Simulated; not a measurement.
# AgGeF3 (model cell, started as cubic perovskite with Ge in the octahedra), mode at Γ of 189.9i cm⁻¹, pattern of space group no. 38: energy from the parent against largest atomic shift, fitted and tested on a withheld row

System: AgGeF3 (model cell, started as cubic perovskite with Ge in the octahedra), mode at Γ of 189.9i cm⁻¹, pattern of space group no. 38, 1 Ag, 1 Ge and 3 F in the cell. Cell as run: a = 4.264, b = 4.264, c = 4.264 Å, angles 90.0, 90.0, 90.0°, 5 atoms. From the study “AgGeF3 (model cell, started as cubic perovskite with Ge in the octahedra): following an unstable mode”.

Method: DFT PBEsol, scalar-relativistic, plane waves, PAW; PAW set soft_1. Settings shared by all rows: cutoff 420 eV. Each path keeps the symmetry of its pattern, so a lower phase may lie along a pattern not tried. The starting cell was built on a prototype and not taken from a measurement, so the phase need not exist.

Results; the value marked ? is withheld:

```
largest atomic shift (Å)  energy from the parent (meV/atom)
                       0                               0.00
                    0.04                              -0.90
                    0.08                              -3.38
                    0.14                              -8.49
                    0.22                                  ?
                    0.32                              15.07
```

Q: What energy from the parent should the row at largest atomic shift = 0.22 Å hold? Fit a suitable law to the other rows.

**Law.** Measured from the parent, where it is zero, the energy is expanded in even powers of the amplitude, as for a mode whose two signs are alike. In symbols, E = c2 u² + c4 u⁴ + c6 u⁶, with energy from the parent in meV/atom.

**Fit.** Least squares on 4 rows gives c2 = -574.368, c4 = 7241.69 and c6 = -1908.59.

```
largest atomic shift (Å)  computed     fit  computed − fit
                    0.04     -0.90  -0.900           0.000
                    0.08     -3.38  -3.380           0.000
                    0.14     -8.49  -8.490           0.000
                    0.32     15.07  15.070           0.000
```

The quadratic term is negative, so the parent is unstable along this mode; the fit's minimum lies at u = 0.201 Å, 11.5 meV/atom down.

**Prediction.** At largest atomic shift = 0.22 Å the law predicts -11.052 meV/atom. The computed value is -11.15 meV/atom, 0.098 below the prediction (0.9 % of it). The row lies between fitted rows, so this is an interpolation.

Wall times in the study that this comes from, which may hold more runs than are used here (PBEsol, AgGeF3, 5 atoms, cutoff 420 eV), all on 4 threads of Arm Neoverse V2, shared host:

| run | k-mesh | q-mesh | runs | wall time |
| --- | --- | --- | --- | --- |
| SCF | 4×4×4 | – | 1 | 0.77 s |
| cell relaxation | 8×8×8 | – | 4 | 3.2 s to 3 min each |
| DFPT phonons | 8×8×8 | – | 1 | 40 s |
| DFPT phonons | 8×8×8 | 4×4×4 | 1 | 16 min |
| SCF | 8×8×8 | – | 18 | 1.4 to 7.5 s each |
| cell relaxation | 6×6×6 | – | 2 | 13 to 14 s each |
| DFPT phonons | 6×6×6 | – | 2 | 91 s to 2 min each |

[Logs are printed without paths, hosts, clocks, repeated set-up lines and the standing remarks that a program may print on its own settings, such as how far it seeks lower states.]

[Hosts, paths, dates, database ids (printed as entryN), source tags and the programs' standing remarks are cut or masked in the printed files.]
